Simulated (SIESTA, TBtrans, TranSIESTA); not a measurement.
# Transport through 2 Pd atoms in a Nb chain, part 2 of 5

How does 2 Pd atoms in a Nb chain carry current as the voltage rises? The current runs along the third cell vector; the first and last atoms are layers of the leads.

SIESTA 5.4.2, TranSIESTA 5.4.2 and TBtrans 5.4.2; PBE, numerical atomic orbitals (DZP), PseudoDojo norm-conserving files converted to PSML; Green functions with half-infinite leads (the session's first sound run).

So far. Step 2 (One principal layer of the lead): SIESTA lists orbital radii in bohr. The longest on the lead's atoms, 7.97 bohr, is 4.22 Å, so two such orbitals overlap up to 8.43 Å; the nearest atoms of layers two apart are 11.75 Å apart. The projectors of the pseudopotentials let the Hamiltonian reach a little farther than the overlap. Step 3 (The junction at zero bias): The open region is not held to a fixed charge; it ends 0.033 electron over neutrality, which can shift levels.

In doubt: a PseudoDojo file used here is known to give poor structures and forces, which bears on pressures, cells, forces and phonons.

### Step 4. T(E) at 0 V

This step: PBE, numerical atomic orbitals (DZP), PseudoDojo norm-conserving files converted to PSML; open system by non-equilibrium Green functions (TBtrans 5.4.2).

With the Hamiltonian fixed, the transmission follows on an energy grid along the real axis; no further self-consistency is needed.

Contents of TBT.fdf:

```
TS.Voltage 0 eV
%block TBT.k
  1 0 0 0.0
  0 1 0 0.0
  0 0 1 0.0
%endblock TBT.k
%block TBT.Contour.line
  from -2.0125 eV to 2.0125 eV
  delta 0.025 eV
  method mid-rule
%endblock TBT.Contour.line
TBT.T.Bulk true
TBT.DOS.Gf true
TBT.T.Eig 3
TBT.Elecs.Eta 0.0001 eV
TBT.DOS.A true
TBT.Current.Orb true
%include DEV.fdf
```

The run is started by

```sh
$ OMP_NUM_THREADS=1 mpirun -n 2 tbtrans TBT.fdf > main.tbt0.out
```

The program printed:

```text
[set-up: chosen lines alone; mixer, timer, moment and ruler lines and repeats of a warning are left out throughout]
                           *  WELCOME TO TBtrans  *
reinit: Reading from file TBT.fdf
reinit: System Label: DEV
tbt: Number of transport k-points = 1
tbt: Electronic temperature (reference)             =  300.0000 K
tbt: No applied bias
tbt:           >> Electrodes <<
tbt: >> Left
tbt:   Chemical shift                               =    0.000000 eV
tbt:   Electronic temperature                       =  300.000000 K
tbt:   Electrode self-energy imaginary Eta          =  0.1000E-03 eV
tbt: >> Right
tbt:   Chemical shift                               =    0.000000 eV
tbt:   Electronic temperature                       =  300.000000 K
tbt:   Electrode self-energy imaginary Eta          =  0.1000E-03 eV
ts:              >> TBtrans contour <<
 Left principal cell is perfect!
 Right principal cell is perfect!
Region (6): [A]-device
  [ 5 -- 10 ]
  [ 1 -- 4 ]
  [ 5 -- 7 ]
  [ 11 -- 14 ]
  [ 8 -- 10 ]
Region (3): [TRI] device region
tbt: [memory] sum of electrode and sparse: 1.316 MB
tbt: Estimated file size of DEV.TBT.nc: 5.742 MB
[...]
Currents (ensure entire Fermi function window):
Left -> Right, V [V] / I [A]:  0.00000     V /  0.00000     A
Left -> Right, V [V] / P [W]:  0.00000     V /  0.00000     W
```

The job ended after 5.2 s (2 MPI ranks of Arm Neoverse V1, shared host; peak memory 0.19 GiB).

This step gave:

| Quantity | Value |
| --- | --- |
| transmission at the Fermi level | 1.403 |
| open channels of the lead | 5.997 |
| conductance | 1.402 G₀ |
| thermopower | 1.720 μV/K |

One spin. Transmission against energy, zero at the Fermi level:

energy (eV), transmission and a bar from the least value:
```
   -2.000       1.40 #################
   -1.900       1.33 ##############
   -1.800       1.28 ############
   -1.700       1.24 ##########
   -1.600       1.21 #########
   -1.500       1.20 ########
   -1.400       1.29 ############
   -1.300       1.50 #####################
   -1.200       1.65 ###########################
   -1.100       1.70 ##############################
   -1.050       1.71 ##############################
   -1.000       1.70 ##############################
   -0.900       1.69 #############################
   -0.800       1.66 ############################
   -0.700       1.62 ##########################
   -0.600       1.59 #########################
   -0.500       1.56 ########################
   -0.400       1.53 ######################
   -0.300       1.49 #####################
   -0.200       1.46 ####################
   -0.100       1.43 ##################
    0.000       1.40 #################
    0.100       1.37 ################
    0.200       1.34 ##############
    0.300       1.31 #############
    0.400       1.28 ############
    0.500       1.26 ###########
    0.600       1.24 ##########
    0.700       1.22 #########
    0.800       1.21 #########
    0.900       1.20 ########
    1.000       1.18 ########
    1.100       1.18 #######
    1.200       1.17 #######
    1.300       1.16 #######
    1.400       1.15 ######
    1.500       1.14 ######
    1.600       1.13 #####
    1.700       1.09 ####
    1.800       1.02 #
    1.900       1.01 
    2.000       1.01
```

Mulliken DOS an atom, one spin over height of the atomic layer and energy from the Fermi level.

Ten even steps from '0' (0.10 states/eV) to '9' (2.79 states/eV), each cell a mean:
```
000000
820028
720027
630036
430034
330033
240042
140041
050050
171171
491194
891198
541145
121121
211112
221122
222222
322223
322223
101101
101101
101101
```
Columns: height of the atomic layer (Å) from 10.6 to 22.5; rows upwards: energy from the Fermi level (eV) from -2 to 2.

One spin. Table of open channels of the lead by energy, zero at the Fermi level:

energy (eV), open channels of the lead and a bar from the least value:
```
   -2.000       3.00 #######
   -1.800       3.00 ########
   -1.600       3.00 ########
   -1.400       4.00 ###############
   -1.200       4.00 ###############
   -1.000       4.00 ###############
   -0.800       4.00 ###############
   -0.600       4.00 ###############
   -0.400       4.00 ###############
   -0.200       6.00 ##############################
    0.000       6.00 ##############################
    0.200       6.00 ##############################
    0.400       6.00 ##############################
    0.600       6.00 ##############################
    0.800       6.00 ##############################
    1.000       6.00 ##############################
    1.200       6.00 ##############################
    1.400       6.00 ##############################
    1.600       6.00 ##############################
    1.800       5.98 ##############################
    2.000       2.00
```

Table of eigenchannel transmission by energy, zero at the Fermi level:

| energy (eV) | channel 1 | channel 2 | channel 3 |
| --- | --- | --- | --- |
| -2.000 | 0.614 | 0.393 | 0.393 |
| -1.800 | 0.574 | 0.352 | 0.352 |
| -1.600 | 0.548 | 0.329 | 0.329 |
| -1.400 | 0.555 | 0.312 | 0.312 |
| -1.200 | 0.764 | 0.296 | 0.296 |
| -1.000 | 0.866 | 0.285 | 0.277 |
| -0.800 | 0.886 | 0.261 | 0.255 |
| -0.600 | 0.897 | 0.235 | 0.230 |
| -0.400 | 0.915 | 0.204 | 0.203 |
| -0.200 | 0.937 | 0.178 | 0.178 |
| 0.000 | 0.956 | 0.154 | 0.154 |
| 0.200 | 0.970 | 0.134 | 0.134 |
| 0.400 | 0.978 | 0.117 | 0.117 |
| 0.600 | 0.983 | 0.104 | 0.104 |
| 0.800 | 0.986 | 0.0935 | 0.0935 |
| 1.000 | 0.988 | 0.0856 | 0.0856 |
| 1.200 | 0.990 | 0.0794 | 0.0794 |
| 1.400 | 0.992 | 0.0729 | 0.0729 |
| 1.600 | 0.994 | 0.0603 | 0.0603 |
| 1.800 | 0.996 | 0.00965 | 0.00716 |
| 2.000 | 0.998 | 0.00801 | 2.1e-9 |

The conductance is 1.40 G0. The largest eigenchannels at the Fermi level pass 0.96, 0.15 and 0.15; of T(E_F) = 1.40, 0.14 runs in channels that were not listed. By hand: With G0 = 2e²/h = 77.48 µS, G = 1.40 × 77.48 µS = 109 µS, a resistance of 9.20 kΩ. Mott's formula S = −(π²k²T/3e) d ln T/dE has the factor 7.33 µV/K × eV at 300 K; T(−0.05 eV) = 1.419 and T(+0.05 eV) = 1.386 give a slope of -0.237 per eV and S ≈ 1.74 µV/K, against 1.72 from the full integral.

### Step 5. Self-consistent junction under bias, bias 0.1 V

This step: PBE, numerical atomic orbitals (DZP), PseudoDojo norm-conserving files converted to PSML; open system by non-equilibrium Green functions (TranSIESTA 5.4.2).

The lower lead's level is set to +0.05 eV and the upper one's to -0.05 eV. The run starts from the density of the voltage before, since a large jump in bias often fails to converge.

Contents of DEV.fdf:

```
SystemLabel DEV
NumberOfAtoms 14
NumberOfSpecies 2
%block ChemicalSpeciesLabel
  1 41 Nb
  2 46 Pd
%endblock ChemicalSpeciesLabel
LatticeConstant 1.0 Ang
%block LatticeVectors
  9.000000 0.000000 0.000000
  0.000000 9.000000 0.000000
  0.000000 0.000000 33.092000
%endblock LatticeVectors
AtomicCoordinatesFormat Ang
%block AtomicCoordinatesAndAtomicSpecies
  4.500000 4.500000 1.175000 1
  4.500000 4.500000 3.525000 1
  4.500000 4.500000 5.875000 1
  4.500000 4.500000 8.225000 1
  4.500000 4.500000 10.575000 1
  4.500000 4.500000 12.925000 1
  4.500000 4.500000 15.296000 2
  4.500000 4.500000 17.796000 2
  4.500000 4.500000 20.167000 1
  4.500000 4.500000 22.517000 1
  4.500000 4.500000 24.867000 1
  4.500000 4.500000 27.217000 1
  4.500000 4.500000 29.567000 1
  4.500000 4.500000 31.917000 1
%endblock AtomicCoordinatesAndAtomicSpecies
XC.Functional GGA
XC.Authors PBE
PAO.BasisSize DZP
PAO.EnergyShift 0.01 Ry
PAO.SplitNorm 0.15
Mesh.Cutoff 300 Ry
ElectronicTemperature 300 K
Spin non-polarized
MaxSCFIterations 120
SCF.MustConverge true
SCF.DM.Tolerance 0.002
SCF.H.Tolerance 0.03 eV
TS.SCF.DM.Tolerance 0.0001
TS.SCF.H.Tolerance 3.675e-04 Ry
SCF.Mixer.Method Pulay
SCF.Mixer.Weight 0.1
SCF.Mixer.History 4
WriteMullikenPop 1
%block kgrid.MonkhorstPack
  1 0 0 0.0
  0 1 0 0.0
  0 0 5 0.0
%endblock kgrid.MonkhorstPack
%block TS.Elecs
  Left
  Right
%endblock TS.Elecs
%block TS.Elec.Left
  HS ELEC.TSHS
  DM-init bulk
  chemical-potential Left
  semi-inf-direction -A3
  electrode-position 1
  bulk true
  Eta 0.0001 eV
  Out-of-core true
  tbt.Out-of-core false
%endblock TS.Elec.Left
%block TS.Elec.Right
  HS ELEC.TSHS
  DM-init bulk
  chemical-potential Right
  semi-inf-direction +A3
  electrode-position end -1
  bulk true
  Eta 0.0001 eV
  Out-of-core true
  tbt.Out-of-core false
%endblock TS.Elec.Right
%block TS.ChemPots
  Left
  Right
%endblock TS.ChemPots
%block TS.ChemPot.Left
  mu V/2
  contour.eq
    begin
      C-Left
      T-Left
    end
%endblock TS.ChemPot.Left
%block TS.Contour.C-Left
  part circle
  from -110.0 eV + V/2 to -10 kT + V/2
  points 40
  method g-legendre
%endblock TS.Contour.C-Left
%block TS.Contour.T-Left
  part tail
  from prev to inf
  points 10
  method g-fermi
%endblock TS.Contour.T-Left
%block TS.ChemPot.Right
  mu -V/2
  contour.eq
    begin
      C-Right
      T-Right
    end
%endblock TS.ChemPot.Right
%block TS.Contour.C-Right
  part circle
  from -110.0 eV - V/2 to -10 kT - V/2
  points 40
  method g-legendre
%endblock TS.Contour.C-Right
%block TS.Contour.T-Right
  part tail
  from prev to inf
  points 10
  method g-fermi
%endblock TS.Contour.T-Right
TS.Elecs.Neglect.Principal true
TS.Contours.Eq.Pole 2.5 eV
%block TS.Contours.nEq
  neq
%endblock TS.Contours.nEq
%block TS.Contour.nEq.neq
  part line
  from -|V|/2 - 5 kT to |V|/2 + 5 kT
  delta 0.02 eV
  method mid-rule
%endblock TS.Contour.nEq.neq
SaveElectrostaticPotential true
DM.UseSaveDM true
SolutionMethod transiesta
TS.Voltage 0.1 eV
TS.SCF.dQ.Converge false
TS.Contours.nEq.Eta 0.005 eV
```

The run is started by

```sh
$ OMP_NUM_THREADS=1 mpirun -n 2 siesta DEV.fdf > main.scf0.1.out
```

The program printed:

```text
[set-up: chosen lines alone; mixer, timer, moment and ruler lines and repeats of a warning are left out throughout]
                           *  WELCOME TO SIESTA  *
reinit: Reading from file DEV.fdf
reinit: System Label: DEV
Semicore shell(s) with  8 electrons included in the valence for Nb
Semicore shell(s) with  8 electrons included in the valence for Pd
# WARNING: This information might be incomplete!
siesta: System type = chain
initatomlists: Number of atoms, orbitals, and projectors:     14   266   252
redata: Spin configuration                          = none
redata: Mesh Cutoff                                 =   300.0000 Ry
redata: Max. number of SCF Iter                     =      120
Total number of electrons:   192.000000
siesta: k-grid: Number of k-points = 3
ts: Voltage                                         =    0.1000 Volts
ts: Electronic temperature                          =  300.000000 K
ts: Solution method                                 =    BTD
ts:           >> Electrodes <<
ts: >> Left
ts:   Semi-infinite direction for electrode         = negative wrt. E3
ts:   Chemical shift                                =    0.050000 eV
ts:   Electronic temperature                        =  300.000000 K
ts:   Bulk H, S in electrode region                 =    T
ts: >> Right
ts:   Semi-infinite direction for electrode         = positive wrt. E3
ts:   Chemical shift                                =   -0.050000 eV
ts:   Electronic temperature                        =  300.000000 K
ts:   Bulk H, S in electrode region                 =    T
ts:            >> Residual contour <<
ts:    Number of poles                              =   16
ts:    Number of poles                              =   16
ts:          >> Equilibrium contour <<
ts:         >> non-Equilibrium contour <<
 Left principal cell is perfect!
 Right principal cell is perfect!
Attempting to read DM, EDM from TSDE file... Succeeded...
                     *  WELCOME TO TRANSIESTA  *
InitMesh: MESH = 96 x 96 x 360 = 3317760
InitMesh: Mesh cutoff (required, used) =   300.000   314.456 Ry
[...]
transiesta: Charge distribution, target =    192.00000
Total charge                  [Q]  :    192.03328
Device                        [D]  :     87.01867
Left                          [E1] :    50.90426
Left                 / device [C1] :     1.05518
Right                         [E2] :    50.90426
Right                / device [C2] :     1.05517
Other                         [O]  :      1.09574
Excess charge                [dQ]  :  3.32765E-02
ts-q:         D        E1        C1        E2        C2         dQ
ts-q:    87.012    50.904     1.088    50.904     1.011  0.151E-01
[...]
iscf     Eharris(eV)        E_KS(eV)     FreeEng(eV)     dDmax    Ef(eV) dHmax(eV)
ts-scf:    1   -33292.422234   -33295.635682   -33295.635682  0.085785 -3.546012  4.490880
ts-q:    87.060    50.904    -0.198    50.904     1.214 -0.102E+01
ts-scf:    2   -32990.302966   -33197.560165   -33197.560165  0.554970 -3.546012 38.545434
ts-q:    87.720    50.904     1.147    50.904     1.106  0.877E+00
ts-scf:    3   -33330.311409   -33302.020463   -33302.020463  0.489123 -3.546012  8.032430
ts-q:    86.810    50.904     1.110    50.904     1.071 -0.104E+00
ts-scf:    4   -33291.633283   -33297.858139   -33297.858139  0.110127 -3.546012  4.811096
ts-q:    87.042    50.904     1.081    50.904     1.059  0.872E-01
ts-scf:    5   -33298.057155   -33298.113641   -33298.113641  0.059298 -3.546012  1.098858
ts-q:    87.061    50.904     1.059    50.904     1.049  0.733E-01
ts-scf:    6   -33296.492452   -33297.369031   -33297.369031  0.034493 -3.546012  0.728868
ts-q:    87.030    50.904     1.059    50.904     1.051  0.436E-01
ts-scf:    7   -33297.250673   -33297.312215   -33297.312215  0.008853 -3.546012  0.197137
ts-q:    87.021    50.904     1.059    50.904     1.052  0.364E-01
ts-scf:    8   -33297.341494   -33297.326976   -33297.326976  0.002605 -3.546012  0.036090
ts-q:    87.021    50.904     1.059    50.904     1.052  0.353E-01
ts-scf:    9   -33297.304638   -33297.315796   -33297.315796  0.000649 -3.546012  0.025697
ts-q:    87.019    50.904     1.059    50.904     1.052  0.341E-01
ts-scf:   10   -33297.304279   -33297.310039   -33297.310039  0.000301 -3.546012  0.008052
ts-q:    87.019    50.904     1.058    50.904     1.052  0.335E-01
ts-scf:   11   -33297.306119   -33297.308067   -33297.308067  0.000287 -3.546012  0.012185
ts-q:    87.018    50.904     1.059    50.904     1.052  0.327E-01
ts-scf:   12   -33297.341799   -33297.324926   -33297.324926  0.000579 -3.546012  0.022804
ts-q:    87.020    50.904     1.058    50.904     1.052  0.344E-01
ts-scf:   13   -33297.322648   -33297.323832   -33297.323832  0.000411 -3.546012  0.007804
ts-q:    87.018    50.904     1.058    50.904     1.052  0.328E-01
ts-scf:   14   -33297.307602   -33297.315715   -33297.315715  0.000272 -3.546012  0.013984
ts-q:    87.019    50.904     1.058    50.904     1.052  0.337E-01
ts-scf:   15   -33297.323000   -33297.319359   -33297.319359  0.000292 -3.546012  0.006713
ts-q:    87.019    50.904     1.058    50.904     1.052  0.338E-01
ts-scf:   16   -33297.328238   -33297.323806   -33297.323806  0.000129 -3.546012  0.007597
ts-q:    87.019    50.904     1.058    50.904     1.052  0.334E-01
ts-scf:   17   -33297.322583   -33297.323185   -33297.323185  0.000234 -3.546012  0.006007
ts-q:    87.019    50.904     1.058    50.904     1.052  0.329E-01
ts-scf:   18   -33297.310002   -33297.316594   -33297.316594  0.000151 -3.546012  0.003941
ts-q:    87.019    50.904     1.058    50.904     1.052  0.339E-01
ts-scf:   19   -33297.335654   -33297.326134   -33297.326134  0.000129 -3.546012  0.007117
ts-q:    87.019    50.904     1.058    50.904     1.052  0.332E-01
ts-scf:   20   -33297.319066   -33297.322595   -33297.322595  0.000165 -3.546012  0.003129
ts-q:    87.019    50.904     1.058    50.904     1.052  0.332E-01
ts-scf:   21   -33297.323303   -33297.322947   -33297.322947  0.000083 -3.546012  0.002894
SCF Convergence by DM+H criterion
max |DM_out - DM_in|         :     0.0000827538
max |H_out - H_in|      (eV) :     0.0028941787
     Q(TS) - Q(dev)          :     0.0332081829
SCF cycle converged after 21 iterations
[...]
siesta: E_KS(eV) =           -27639.4235
[...]
Max    1.999261    constrained
[...]
Max    1.999261    constrained
[...]
transiesta: Charge distribution, target =    192.00000
Total charge                  [Q]  :    192.03321
Device                        [D]  :     87.01875
Left                          [E1] :    50.90426
Left                 / device [C1] :     1.05814
Right                         [E2] :    50.90426
Right                / device [C2] :     1.05207
Other                         [O]  :      1.09574
Excess charge                [dQ]  :  3.32082E-02
[...]
siesta: Final energy (eV):
siesta:  Band Struct. =   -5279.556090
siesta:       Kinetic =    8494.214096
siesta:       Hartree =   20130.279467
siesta:         Edftu =       0.000000
siesta:       Eso     =       0.000000
siesta:    Ext. field =       0.000000
siesta:         Exch. =   -5044.326794
siesta:         Corr. =    -344.605577
siesta:     Bulk bias =       0.000000
siesta:   Exch.-corr. =   -5388.932371
siesta:  Ion-electron =  -49894.173596
siesta:       Ion-ion =    -980.811076
siesta:       Ekinion =       0.000000
siesta: D3 dispersion =       0.000000
siesta:         Total =  -27639.423481
ts:         E-dN  =       0.016062
ts:     Band Stru =   -2507.501515
ts:       Kinetic =    4495.271609
ts:      Ion-elec =  -51553.130576
ts:         Total =  -33297.322947
siesta:         Fermi =      -3.546012
siesta: Atomic forces (eV/Ang):
siesta:      1    0.000000    0.000000   -0.045143
siesta:      2   -0.000000    0.000000   -0.019279
siesta:      3    0.000000    0.000000    0.141284
siesta:      4   -0.000000   -0.000000   -0.604536
siesta:      5    0.000000   -0.000000    1.927427
siesta:      6    0.000000   -0.000000   -1.946598
siesta:      7    0.000000   -0.000000   -0.506290
siesta:      8   -0.000000   -0.000000    0.569073
siesta:      9   -0.000000   -0.000000    1.755727
siesta:     10   -0.000000    0.000000   -1.999261
siesta:     11    0.000000   -0.000000    0.801326
siesta:     12   -0.000000   -0.000000   -0.077288
siesta:     13   -0.000000    0.000000    0.021696
siesta:     14   -0.000000   -0.000000   -0.067909
siesta: ----------------------------------------
siesta:    Tot    0.000000   -0.000000   -0.049769
[...]
WARNING: BASIS_ENTHALPY and BASIS_HARRIS_ENTHALPY files are deprecated. They will be removed in future releases.
[...]
Mulliken Atomic Populations:
Atom #   charge [q] valence [e]  Species
     1    -0.000000   13.000000  Nb
     2     0.000004   12.999996  Nb
     3    -0.002207   13.002207  Nb
     4     0.021007   12.978993  Nb
     5    -0.103138   13.103138  Nb
     6     0.067007   12.932993  Nb
     7    -0.003755   18.003755  Pd
     8     0.001262   17.998738  Pd
     9     0.068467   12.931533  Nb
    10    -0.103693   13.103693  Nb
    11     0.022522   12.977478  Nb
    12    -0.000692   13.000692  Nb
    13     0.000007   12.999993  Nb
    14     0.000000   13.000000  Nb
--------------------
 Total    -0.033208
[...]
dhscf: Vacuum level (max, mean) =    0.581802    0.121656 eV
[...]
Job completed
Job completed
```

Wall time 59 s (2 MPI ranks); peak memory 0.93 GiB.

This step gave:

- excess charge of the open region: 0.0332 e

The potential energy less that at 0 V, bias 0.1 V oscillates, so the rows of the table below give means over windows of 1 Å about each position, cut where the curve ends. Its maxima inside the range that stand out by 2 % of the span (Å: eV): 8.3: 0.0507, 10.6: 0.0520, 12.9: 0.0536, 15.3: 0.0281, 18.8: -0.0162, 21.4: -0.0358, 23.5: -0.0422, 28.2: -0.0480. Its minima: 5.0: 0.0475, 9.6: 0.0411, 11.7: 0.0343, 14.2: 0.0140, 17.7: -0.0301, 20.2: -0.0557, 22.5: -0.0532, 24.7: -0.0515.

Electrostatic, mean over the points within 1.5 Å of the atoms' projections. Table of potential energy less that at 0 V, bias 0.1 V by z; means over each step:

| z (Å) | potential energy less that at 0 V, bias 0.1 V (eV) |
| --- | --- |
| 0 | 0.0498 |
| 1 | 0.0494 |
| 2 | 0.0487 |
| 3 | 0.0482 |
| 4 | 0.0477 |
| 5 | 0.0476 |
| 6 | 0.0481 |
| 7 | 0.0497 |
| 8 | 0.0504 |
| 9 | 0.0456 |
| 10 | 0.0454 |
| 11 | 0.0437 |
| 12 | 0.0387 |
| 13 | 0.0482 |
| 14 | 0.0199 |
| 15 | 0.0241 |
| 16 | 0.0169 |
| 17 | -0.0162 |
| 18 | -0.0271 |
| 19 | -0.0206 |
| 20 | -0.0488 |
| 21 | -0.0416 |
| 22 | -0.0437 |
| 23 | -0.0475 |
| 24 | -0.0458 |
| 25 | -0.0511 |
| 26 | -0.0504 |
| 27 | -0.0486 |
| 28 | -0.0480 |
| 29 | -0.0481 |
| 30 | -0.0485 |
| 31 | -0.0490 |
| 32 | -0.0496 |
| 33 | -0.0500 |

The open region is not held to a fixed charge; it ends 0.033 electron over neutrality, which can shift levels.

[end of part 2 of 5]

[Logs are printed without paths, hosts, clocks, repeated set-up lines and the standing remarks that a program may print on its own settings, such as how far it seeks lower states.]

[Hosts, paths, dates, database ids (printed as entryN), source tags and the programs' standing remarks are cut or masked in the printed files.]

[The hand estimate by Mott's formula is printed only where it lies within 25 % of the full integral.]
